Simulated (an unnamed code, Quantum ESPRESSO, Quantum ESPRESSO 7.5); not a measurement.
# Mg(0001), 3 layers, 2×2 cell, C on a top site: simulated STM images

Wanted: constant-height and constant-current maps of Mg(0001), 3 layers, 2×2 cell, C on a top site.

Main program and level: Quantum ESPRESSO 7.5; plane-wave DFT, PBE, GBRV ultrasoft pseudopotentials (geometry and cross-check by the unnamed code with PAW datasets; geometry under PBE).

## Step 1: Set-up

The cell holds 13 atoms: 12 Mg and 1 C. Cell: a = 6.420 Å, b = 6.420 Å, c = 22.213 Å, α = 90.0°, β = 90.0°, γ = 60.0°. It derives from Mg. Vacuum lies along c.

## Step 2: Relaxation with the unnamed code

The geometry comes first, from a plane-wave PAW code, so that the later runs on this slab share one structure.

The input, input.yaml:

```yaml
crystal:
  lattice:
    - [6.42, 0.0, 0.0]
    - [3.21, 5.5598830923, 0.0]
    - [0.0, 0.0, 22.21304]
  atoms:
    - { symbol: Mg, position: [0.0, 0.0, 0.3376395126] }
    - { symbol: Mg, position: [0.0, 0.5, 0.3376395126] }
    - { symbol: Mg, position: [0.5, 0.0, 0.3376395126] }
    - { symbol: Mg, position: [0.5, 0.5, 0.3376395126] }
    - { symbol: Mg, position: [0.3333333334, 0.3333333334, 0.4549813983] }
    - { symbol: Mg, position: [0.3333333334, 0.8333333333, 0.4549813983] }
    - { symbol: Mg, position: [0.8333333334, 0.3333333334, 0.4549813983] }
    - { symbol: Mg, position: [0.8333333334, 0.8333333333, 0.4549813983] }
    - { symbol: Mg, position: [0.0, 0.0, 0.572323284] }
    - { symbol: Mg, position: [0.0, 0.5, 0.572323284] }
    - { symbol: Mg, position: [0.5, 0.0, 0.572323284] }
    - { symbol: Mg, position: [0.5, 0.5, 0.572323284] }
    - { symbol: C, position: [0.0, 0.0, 0.6700136496] }
kpoints:
  mp_grid: { grid: [6, 6, 1] }
hamiltonian:
  xc: pbe
scf:
  occupations: { method: fermi_dirac, width: 0.05 }
  convergence: { dr2_threshold: 1.0e-08 }
relax:
  f_tol: 0.02
  constraints: [{ sites: [0, 1, 2, 3] }]
output:
  write_potential: true
  write_density: true
  volumetric_format: npy
```

Run with:

```
$ dft run input.yaml --threads 4 --pin off --max-ram 8192MiB --backend cpu --events-out ev --progress --plain --runs-dir out
```

Numbers of over 12 decimals in the logs are rounded to 6 here.

What it wrote:

```text
Engine: dft, aarch64-unknown-linux-gnu
Pseudopotentials: kind: paw
Pseudopotential: Mg, paw, valence charge 10, recommended cutoff 420 eV (normal), Mg.paw
Pseudopotential: C, paw, valence charge 4, recommended cutoff 420 eV (normal), C.paw
Functional definition: PBE
  parameter kappa = 0.804
  parameter beta = 0.066725
  exchange = pbe_x(kappa = kappa, mu = beta*pi^2/3)
  correlation = pbe_c(beta = beta)
Crystal: 13 atoms, lattice volume = 792.882 Å³
Basis set: ecut = 420 eV, 15567 PW (Γ), exchange–correlation on 90×90×300 points (8 copies of the dense FFT grid, shifted against one another)
Bands: 75, of which v1, the nominal top of the filled ones, is band 62 counted from 1 (61 counted from 0)
Symmetry: 6 space group operations
Space group: P3m1 (ITA 156), of the structure as read, at distance tolerance 9.3e-5 Å
k-points: 7 of 36 (time reversal used)
Non-local potential: Mg, projectors of the file, l = 0: 3, l = 1: 2, l = 2: 1
Non-local potential: C, projectors of the file, l = 0: 2, l = 1: 2, l = 2: 1
PAW form: soft (Blöchl's): semilocal exchange-correlation on the pseudo side does not see the compensation charge
PAW one-centre angular grid: Mg, 110 points (default); XC on 64 Gauss nodes
PAW one-centre angular grid: C, 110 points (default); XC on 64 Gauss nodes
Initial density: superposition of atomic densities (neutral atoms: chi_scale 0, normalization atom), corrected by the library's trained network
Initial wavefunctions: pseudopotential atomic-orbital guess
Functional: x = pbe(κ = 0.804, μ = 0.219515), c = pbe(β = 0.066725)
SCF iter   1: F=—  HF=-23327.978201 eV  |F-HF|=—  |Δ(HF+E_count)|=         —  Δρ=3.52e-3  dr2=1.82e0  ethr=1.77e-3  ⟨swp⟩=13.4  Hψ=2840  notcnv=0  defer=7
preconditioner: auto → LDOS  [metal: Δε(μ)=0.036 eV  Ē_g=4.495 eV  σ=0.050 eV  W_gap=0.18  n_scr=98 (ndim 8)  ℏωp=7.0 eV  f_vac=0.545  D(μ)=10.15/eV (n_scr^D=52)  β→1.0]
SCF iter   2: F=—  HF=-23327.910969 eV  |F-HF|=—  |Δ(HF+E_count)|=   6.72e-2  Δρ=1.12e-3  dr2=3.11e-2  ethr=1.47e-3  ⟨swp⟩=1.1  Hψ=615  notcnv=0  defer=17
SCF iter   3: F=—  HF=-23327.909217 eV  |F-HF|=—  |Δ(HF+E_count)|=   1.75e-3  Δρ=3.77e-4  dr2=4.16e-3  ethr=2.51e-5  ⟨swp⟩=2.1  Hψ=672  notcnv=0  defer=22
SCF iter   4: F=—  HF=-23327.909089 eV  |F-HF|=—  |Δ(HF+E_count)|=   1.29e-4  Δρ=1.36e-4  dr2=3.49e-4  ethr=3.36e-6  ⟨swp⟩=2.0  Hψ=603  notcnv=0  defer=22
SCF iter   5: F=—  HF=-23327.909070 eV  |F-HF|=—  |Δ(HF+E_count)|=   1.81e-5  Δρ=4.46e-5  dr2=4.03e-5  ethr=2.82e-7  ⟨swp⟩=2.0  Hψ=607  notcnv=0  defer=22
SCF iter   6: F=—  HF=-23327.909078 eV  |F-HF|=—  |Δ(HF+E_count)|=   7.06e-6  Δρ=1.60e-5  dr2=3.97e-6  ethr=3.25e-8  ⟨swp⟩=2.0  Hψ=608  notcnv=0  defer=22
SCF iter   7: F=—  HF=-23327.909017 eV  |F-HF|=—  |Δ(HF+E_count)|=   6.09e-5  Δρ=7.86e-6  dr2=1.05e-6  ethr=3.20e-9  ⟨swp⟩=2.0  Hψ=628  notcnv=0  defer=22
SCF iter   8: F=—  HF=-23327.909017 eV  |F-HF|=—  |Δ(HF+E_count)|=   6.10e-7  Δρ=2.40e-6  dr2=7.96e-8  ethr=8.45e-10  ⟨swp⟩=2.0  Hψ=605  notcnv=0  defer=22
SCF iter   9: F=-23327.909017 eV  HF=-23327.909017 eV  |F-HF|=9.44e-9  |Δ(HF+E_count)|=   1.28e-7  Δρ=7.37e-7  dr2=7.96e-9  ethr=8.06e-12  ⟨swp⟩=10.3  Hψ=3135  notcnv=0
SCF 1 converged in 9 iterations: F = -23327.909017 eV  dr2 = 7.96e-9
  greatest PAW one-centre occupation: 1.000 electrons in one spin orbital (limit 2), on the Mg atom at site 8 (counted from 0), in its partial waves of l = 0
relax step   1: F+E_penalty+E_count = -23327.90901735 eV  Δ(F+E_penalty+E_count) = +0.000e0 eV  max|allowed force component| = 9.577e-1 eV/Å  Δτ_max = 0.0000 Å  (9 SCF iters, accepted)
Initial density: handed on by an earlier stage of this run
Initial wavefunctions: those handed on with the density
iter 1 solved again at ethr=1.01e-3 eV; its pass at ethr=3.10e-3 eV (dr2=1.25e0 eV) is discarded
SCF iter   1: F=—  HF=-23328.168417 eV  |F-HF|=—  |Δ(HF+E_count)|=         —  Δρ=6.36e-3  dr2=1.22e0  ethr=1.01e-3  ⟨swp⟩=1.0  Hψ=1786  notcnv=0  defer=19
preconditioner: auto → LDOS  [metal: Δε(μ)=0.014 eV  Ē_g=4.506 eV  σ=0.050 eV  W_gap=0.07  n_scr=98 (ndim 8)  ℏωp=7.0 eV  f_vac=0.550  D(μ)=9.97/eV (n_scr^D=52)  β→1.0]
SCF iter   2: F=—  HF=-23328.138278 eV  |F-HF|=—  |Δ(HF+E_count)|=   3.01e-2  Δρ=1.87e-3  dr2=1.09e-1  ethr=9.87e-4  ⟨swp⟩=1.7  Hψ=517  notcnv=0  defer=19
SCF iter   3: F=—  HF=-23328.132938 eV  |F-HF|=—  |Δ(HF+E_count)|=   5.34e-3  Δρ=5.58e-4  dr2=2.24e-3  ethr=8.78e-5  ⟨swp⟩=2.0  Hψ=670  notcnv=0  defer=21
SCF iter   4: F=—  HF=-23328.132854 eV  |F-HF|=—  |Δ(HF+E_count)|=   8.42e-5  Δρ=1.94e-4  dr2=7.67e-4  ethr=1.81e-6  ⟨swp⟩=2.0  Hψ=604  notcnv=0  defer=21
SCF iter   5: F=—  HF=-23328.132824 eV  |F-HF|=—  |Δ(HF+E_count)|=   2.93e-5  Δρ=5.67e-5  dr2=1.13e-4  ethr=6.18e-7  ⟨swp⟩=2.0  Hψ=607  notcnv=0  defer=21
SCF iter   6: F=—  HF=-23328.132829 eV  |F-HF|=—  |Δ(HF+E_count)|=   4.73e-6  Δρ=1.65e-5  dr2=2.90e-6  ethr=9.14e-8  ⟨swp⟩=2.0  Hψ=604  notcnv=0  defer=21
SCF iter   7: F=—  HF=-23328.132648 eV  |F-HF|=—  |Δ(HF+E_count)|=   1.81e-4  Δρ=5.21e-6  dr2=4.26e-7  ethr=2.34e-9  ⟨swp⟩=3.0  Hψ=948  notcnv=0  defer=22
SCF iter   8: F=—  HF=-23328.132649 eV  |F-HF|=—  |Δ(HF+E_count)|=   3.21e-7  Δρ=1.56e-6  dr2=1.82e-8  ethr=3.43e-10  ⟨swp⟩=2.0  Hψ=607  notcnv=0  defer=22
SCF iter   9: F=-23328.132649 eV  HF=-23328.132649 eV  |F-HF|=4.33e-9  |Δ(HF+E_count)|=   4.95e-8  Δρ=6.69e-7  dr2=8.78e-9  ethr=8.06e-12  ⟨swp⟩=9.0  Hψ=2745  notcnv=0
SCF 2 converged in 9 iterations: F = -23328.132649 eV  dr2 = 8.78e-9
relax step   2: F+E_penalty+E_count = -23328.13264873 eV  Δ(F+E_penalty+E_count) = -2.236e-1 eV  max|allowed force component| = 5.665e-1 eV/Å  Δτ_max = 0.1948 Å  (9 SCF iters, accepted)
iter 1 solved again at ethr=7.17e-4 eV; its pass at ethr=3.10e-3 eV (dr2=8.89e-1 eV) is discarded
SCF iter   1: F=—  HF=-23328.365529 eV  |F-HF|=—  |Δ(HF+E_count)|=         —  Δρ=5.91e-3  dr2=8.65e-1  ethr=7.17e-4  ⟨swp⟩=1.0  Hψ=1897  notcnv=0  defer=15
preconditioner: auto → LDOS  [metal: Δε(μ)=0.040 eV  Ē_g=4.535 eV  σ=0.050 eV  W_gap=0.20  n_scr=98 (ndim 8)  ℏωp=7.0 eV  f_vac=0.549  D(μ)=9.36/eV (n_scr^D=52)  β→1.0]
SCF iter   2: F=—  HF=-23328.345507 eV  |F-HF|=—  |Δ(HF+E_count)|=   2.00e-2  Δρ=2.83e-3  dr2=3.08e-1  ethr=6.98e-4  ⟨swp⟩=2.0  Hψ=584  notcnv=0  defer=15
SCF iter   3: F=—  HF=-23328.334914 eV  |F-HF|=—  |Δ(HF+E_count)|=   1.06e-2  Δρ=5.12e-4  dr2=3.83e-3  ethr=2.48e-4  ⟨swp⟩=1.7  Hψ=548  notcnv=0  defer=19
SCF iter   4: F=—  HF=-23328.334527 eV  |F-HF|=—  |Δ(HF+E_count)|=   3.87e-4  Δρ=1.78e-4  dr2=4.74e-4  ethr=3.09e-6  ⟨swp⟩=2.0  Hψ=624  notcnv=0  defer=19
SCF iter   5: F=—  HF=-23328.334575 eV  |F-HF|=—  |Δ(HF+E_count)|=   4.78e-5  Δρ=6.76e-5  dr2=1.34e-4  ethr=3.82e-7  ⟨swp⟩=2.0  Hψ=612  notcnv=0  defer=19
SCF iter   6: F=—  HF=-23328.334581 eV  |F-HF|=—  |Δ(HF+E_count)|=   6.02e-6  Δρ=2.01e-5  dr2=5.69e-6  ethr=1.08e-7  ⟨swp⟩=2.0  Hψ=604  notcnv=0  defer=19
SCF iter   7: F=—  HF=-23328.334578 eV  |F-HF|=—  |Δ(HF+E_count)|=   3.00e-6  Δρ=9.68e-6  dr2=9.69e-7  ethr=4.59e-9  ⟨swp⟩=2.1  Hψ=633  notcnv=0  defer=19
SCF iter   8: F=—  HF=-23328.334579 eV  |F-HF|=—  |Δ(HF+E_count)|=   7.39e-7  Δρ=2.20e-6  dr2=7.71e-8  ethr=7.82e-10  ⟨swp⟩=2.0  Hψ=611  notcnv=0  defer=19
SCF iter   9: F=—  HF=-23328.334579 eV  |F-HF|=—  |Δ(HF+E_count)|=   1.48e-7  Δρ=9.62e-7  dr2=1.50e-8  ethr=8.06e-12  ⟨swp⟩=9.9  Hψ=2961  notcnv=0
SCF iter  10: F=-23328.334579 eV  HF=-23328.334579 eV  |F-HF|=7.13e-10  |Δ(HF+E_count)|=   1.27e-8  Δρ=3.48e-7  dr2=2.35e-9  ethr=8.06e-12  ⟨swp⟩=8.9  Hψ=2598  notcnv=0
SCF 3 converged in 10 iterations: F = -23328.334579 eV  dr2 = 2.35e-9
relax step   3: F+E_penalty+E_count = -23328.33457909 eV  Δ(F+E_penalty+E_count) = -2.019e-1 eV  max|allowed force component| = 2.200e-1 eV/Å  Δτ_max = 0.1978 Å  (10 SCF iters, accepted)
[...]
relax step   4: F+E_penalty+E_count = -23328.43381167 eV  Δ(F+E_penalty+E_count) = -9.923e-2 eV  max|allowed force component| = 2.649e-1 eV/Å  Δτ_max = 0.1919 Å  (9 SCF iters, accepted)
[...]
relax step   5: F+E_penalty+E_count = -23328.49405834 eV  Δ(F+E_penalty+E_count) = -6.025e-2 eV  max|allowed force component| = 1.186e-1 eV/Å  Δτ_max = 0.2000 Å  (8 SCF iters, accepted)
[...]
relax step   6: F+E_penalty+E_count = -23328.50074431 eV  Δ(F+E_penalty+E_count) = -6.686e-3 eV  max|allowed force component| = 9.001e-2 eV/Å  Δτ_max = 0.2000 Å  (8 SCF iters, accepted)
SCF iter   1: F=—  HF=-23328.508942 eV  |F-HF|=—  |Δ(HF+E_count)|=         —  Δρ=9.57e-4  dr2=7.93e-3  ethr=6.08e-5  ⟨swp⟩=6.3  Hψ=1366  notcnv=0  defer=16
preconditioner: auto → LDOS  [metal: Δε(μ)=0.052 eV  Ē_g=4.449 eV  σ=0.050 eV  W_gap=0.26  n_scr=98 (ndim 8)  ℏωp=7.0 eV  f_vac=0.531  D(μ)=6.26/eV (n_scr^D=26)  β→1.0]
SCF iter   2: F=—  HF=-23328.508202 eV  |F-HF|=—  |Δ(HF+E_count)|=   7.40e-4  Δρ=2.46e-4  dr2=2.14e-3  ethr=6.40e-6  ⟨swp⟩=2.0  Hψ=717  notcnv=0  defer=18
SCF iter   3: F=—  HF=-23328.508151 eV  |F-HF|=—  |Δ(HF+E_count)|=   5.14e-5  Δρ=6.59e-5  dr2=6.86e-5  ethr=1.72e-6  ⟨swp⟩=1.9  Hψ=536  notcnv=0  defer=18
SCF iter   4: F=—  HF=-23328.508077 eV  |F-HF|=—  |Δ(HF+E_count)|=   7.33e-5  Δρ=1.95e-5  dr2=3.67e-6  ethr=5.53e-8  ⟨swp⟩=2.0  Hψ=618  notcnv=0  defer=18
SCF iter   5: F=—  HF=-23328.508002 eV  |F-HF|=—  |Δ(HF+E_count)|=   7.50e-5  Δρ=4.31e-6  dr2=6.14e-7  ethr=2.96e-9  ⟨swp⟩=2.0  Hψ=606  notcnv=0  defer=18
SCF iter   6: F=—  HF=-23328.508002 eV  |F-HF|=—  |Δ(HF+E_count)|=   8.89e-9  Δρ=1.35e-6  dr2=1.33e-8  ethr=4.95e-10  ⟨swp⟩=2.0  Hψ=796  notcnv=0  defer=18
SCF iter   7: F=-23328.508002 eV  HF=-23328.508002 eV  |F-HF|=4.55e-10  |Δ(HF+E_count)|=   1.93e-8  Δρ=2.41e-7  dr2=5.36e-10  ethr=8.06e-12  ⟨swp⟩=8.4  Hψ=2907  notcnv=0
SCF 7 converged in 7 iterations: F = -23328.508002 eV  dr2 = 5.36e-10
relax step   7: F+E_penalty+E_count = -23328.50800233 eV  Δ(F+E_penalty+E_count) = -7.258e-3 eV  max|allowed force component| = 1.931e-2 eV/Å  Δτ_max = 0.0894 Å  (7 SCF iters, accepted)
NSCF: frozen V_eff on 7 k-points
the band table was solved once a step of the walk had ended and its energy, with any forces and stress, was formed, with the checks that follow a solve (2578 applications of the Hamiltonian). They found nothing against the state; the energy, forces and stress were not computed again (output.eigenvalues in the input reference)
WARN: The output density's exchange-correlation potential varies sharply where the density is thin. Do not read a vacuum level from v_tot or v_xc, or from such a field of the output density. On a cell that repeats whose density bears no net charge and no dipole along the vacuum's axis use v_es (v_loc + v_h of the components); under efield.dipole_correction with no amplitude use v_es + v_field, which holds any externa [...]
SCF converged after 7 iterations
Free energy (F): -23328.508002 eV
Harris-Foulkes:  -23328.508002 eV  (|F-HF|=4.55e-10)
Internal energy: -23328.453097 eV  (E = F + TS)
E sigma→0 (E₀):  -23328.480550 eV
Entropy (-TS):   -0.054905 eV (-4.223 meV/atom)
Fermi energy:    -0.617086 eV
--- Per-component energies (eV) ---
  E_band       = -5068.691560
  E_kinetic    = 962.778688
  E_local      = -74787.879952  (includes V_loc(G=0)·N_el)
  E_nonlocal   = 1177.992299
  E_hartree    = 34206.362206
  E_xc         = -376.780934
  E_vxc        = -482.897013  (∫ρ·V_xc dr)
  E_paw        = -3611.303778  (= ΣΔE_a)
  E_vpaw       = -351.410817  (= ΣTr[D̂ρ^β])
  E_aug_tail   = -0.000038  (compensation charges beyond the density's cutoff)
  E_ewald      = 19100.378412
  E_smearing   = -0.054905  (= −TS)
  E_closure    = 0.000000  (closes the sum)
  Σ components = -23328.508002   (vs F -23328.508002, Δ=0.00e0)
--- Forces (eV/Å), atoms counted from 1 ---
  atom   1  Mg     0.00000000     0.00000000    -0.02926273
  atom   2  Mg     0.08782625    -0.05070651     0.01008002
  atom   3  Mg     0.00000000     0.10141302     0.01008002
  atom   4  Mg    -0.08782625    -0.05070651     0.01008002
  atom   5  Mg    -0.00000000     0.00000000     0.01114162
  atom   6  Mg     0.00404950    -0.00233798    -0.00388663
  atom   7  Mg    -0.00000000     0.00467596    -0.00388663
  atom   8  Mg    -0.00404950    -0.00233798    -0.00388663
  atom   9  Mg     0.00000000    -0.00000000     0.01931081
  atom  10  Mg    -0.00001509     0.00000871    -0.00079614
  atom  11  Mg     0.00000000    -0.00001742    -0.00079614
  atom  12  Mg     0.00001509     0.00000871    -0.00079614
  atom  13  C     -0.00000000     0.00000000    -0.01738048
  max |Σ_I F_I| component: 9.78e-7 eV/Å
--- Band table (eV; the first three rows and the last of 7) ---
  k-point 0: bands = [... 58 lower, -1.6383, -1.6383, -1.6306, -1.0873, -0.8932, -0.4981, -0.4981, -0.1661, ... 9 higher]
  k-point 1: bands = [... 58 lower, -1.4215, -1.1772, -1.1691, -0.9847, -0.8214, -0.4879, -0.2817, 0.0219, ... 9 higher]
  k-point 2: bands = [... 58 lower, -1.8080, -0.9393, -0.8535, -0.7308, -0.5092, 0.0159, 0.1651, 0.4613, ... 9 higher]
  k-point 6: bands = [... 58 lower, -0.8255, -0.6706, -0.6434, -0.5906, -0.2790, -0.2605, -0.0401, 0.0746, ... 9 higher]
--- Relaxed structure (7 steps of the walk, 7 accepted, 0 SCFs on fresh bases) ---
  F+E_penalty+E_count = -23328.50800233 eV   max|allowed force component| = 1.931e-2 eV/Å
  atoms:
    - { symbol: Mg, position: [0, -1.0948945014190132e-17, 0.337640] }
    - { symbol: Mg, position: [0.0, 0.5, 0.337640] }
    - { symbol: Mg, position: [0.5, -2.408767902620997e-18, 0.337640] }
    - { symbol: Mg, position: [0.5, 0.5, 0.337640] }
    - { symbol: Mg, position: [0.333333, 0.333333, 0.479344] }
    - { symbol: Mg, position: [0.344390, 0.827805, 0.455054] }
    - { symbol: Mg, position: [0.827805, 0.344390, 0.455054] }
    - { symbol: Mg, position: [0.827805, 0.827805, 0.455054] }
    - { symbol: Mg, position: [0, -1.0948945014190132e-17, 0.557737] }
    - { symbol: Mg, position: [-0.00184855, 0.500924, 0.608881] }
    - { symbol: Mg, position: [0.500924, -0.00184855, 0.608881] }
    - { symbol: Mg, position: [0.500924, 0.500924, 0.608881] }
    - { symbol: C, position: [0, -1.0948945014190132e-17, 0.650905] }
```

The job ended after 44 s (4 threads of Arm Neoverse V2, shared host; peak memory 1.5 GiB).

The steps of the relaxation:

| step | energy less that of the first step (eV) | largest force component (eV/Å) |
| --- | --- | --- |
| 1 | 0.0000 | 0.9577 |
| 2 | -0.2236 | 0.5665 |
| 3 | -0.4256 | 0.2200 |
| 4 | -0.5248 | 0.2649 |
| 5 | -0.5850 | 0.1186 |
| 6 | -0.5917 | 0.0900 |
| 7 | -0.5990 | 0.0193 |

The atoms that moved most (Å):

| atom | dx | dy | dz | length |
| --- | --- | --- | --- | --- |
| Mg11 | 0.000 | -0.010 | 0.812 | 0.812 |
| Mg12 | 0.009 | 0.005 | 0.812 | 0.812 |
| Mg10 | -0.009 | 0.005 | 0.812 | 0.812 |
| Mg5 | 0.000 | 0.000 | 0.541 | 0.541 |
| C13 | 0.000 | 0.000 | -0.424 | 0.424 |
| Mg9 | 0.000 | 0.000 | -0.324 | 0.324 |
| Mg8 | -0.053 | -0.031 | 0.002 | 0.061 |
| Mg6 | 0.053 | -0.031 | 0.002 | 0.061 |

The relaxation lowers the energy by 46 meV an atom. Held were the atoms numbered 1, 2, 3 and 4; the forces quoted are those on the free ones.

Read from the output:

- free energy: -23328.5080 eV
- energy at zero smearing: -23328.4805 eV
- smearing term TS: 0.05491 eV
- Fermi energy: -0.6171 eV
- symmetry operations: 6

(Part 1 of 5 ends here.)

[Logs are printed without paths, hosts, clocks, repeated set-up lines and the standing remarks that a program may print on its own settings, such as how far it seeks lower states.]

[Hosts, paths, dates, database ids (printed as entryN), source tags and the programs' standing remarks are cut or masked in the printed files.]

[Maps of the electrostatic potential energy from the unnamed code leave out the sawtooth potential of an applied field or a dipole correction, so their vacuum need not be flat; planar profiles and work functions include it.]
